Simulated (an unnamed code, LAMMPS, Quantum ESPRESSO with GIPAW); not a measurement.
# Si5Al4CaO17: predicting 43Ca parameters site by site

The model is an aluminosilicate glass of 27 atoms, Si5Al4CaO17, relaxed by DFT.

```
Si Al Ca O
1.0
     7.13937   -0.07012    0.02204
    -0.07012    7.57582    0.06281
     0.02204    0.06281    7.07384
Si Al Ca O
5 4 1 17
Direct
  0.67654 0.50179 0.98778
  0.19547 0.03615 0.88764
  0.94755 0.57824 0.68543
  0.26023 0.63427 0.95503
  0.75065 0.08668 0.91260
  0.62590 0.44121 0.42493
  0.46337 0.06411 0.22042
  0.45622 0.07652 0.58377
  0.27355 0.70146 0.41451
  0.89483 0.79583 0.21564
  0.53942 0.22019 0.39097
  0.25559 0.14339 0.69907
  0.38824 0.91593 0.40770
  0.43541 0.55815 0.49454
  0.80151 0.64714 0.85951
  0.45582 0.53036 0.95429
  0.82357 0.43525 0.57301
  0.04018 0.71790 0.52415
  0.18622 0.66885 0.17311
  0.66150 0.98319 0.10227
  0.96718 0.01661 0.92615
  0.65065 0.03168 0.72069
  0.72187 0.54366 0.20950
  0.11989 0.51479 0.82422
  0.27591 0.83305 0.85873
  0.27937 0.11899 0.07859
  0.73320 0.29823 0.95094
```

Atoms are numbered through the whole cell, in this order.

| atom | surroundings | mean bond (Å) |
| --- | --- | --- |
| Ca10 | Ca[6] | 2.490 |

**Question.** What NMR parameters does DFT with PBE give for these sites (GIPAW shieldings, PAW field gradients)?

σ_iso holds no macroscopic shape term. C_Q is for 43Ca.

| atom | σ_iso (ppm) | span (ppm) | C_Q (MHz) | η_Q |
| --- | --- | --- | --- | --- |
| Ca10 | 1095 | 125 | 4.66 | 0.77 |

A cell this small, quenched at 20 K/ps, samples local units but gives no reliable shares of them. Strain and the lack of motion tend to raise the couplings of tetrahedral and modifier sites above measured ones. The k mesh (2×2×2, shifted) is coarse and was not converged for this cell.

Simulated data, not a measurement (program: the unnamed code and Quantum ESPRESSO with GIPAW).

Measured cost of this study's runs, whether or not they are used above (PBE, CaAl4Si5O17, 27 atoms, k-mesh 2×2×2), on shared hosts:

| program | run | cutoff | hardware | wall time |
| --- | --- | --- | --- | --- |
| unnamed code | SCF and fields at the nuclei | 420 eV | 4 threads of Arm Neoverse V1 | 12 s |

Each time is that of one step. Some steps read the files of earlier runs, which need not all be listed here.

[Logs are printed without paths, hosts, clocks, repeated set-up lines and the standing remarks that a program may print on its own settings, such as how far it seeks lower states.]

[Hosts, paths, dates, database ids (printed as entryN), source tags and the programs' standing remarks are cut or masked in the printed files.]

[Where a shifted k mesh is named, it is that of the shielding runs; field gradients and relaxations by the unnamed code can have run on the unshifted mesh.]

[This study's Quantum ESPRESSO runs used a patched development version (8.0dev).]
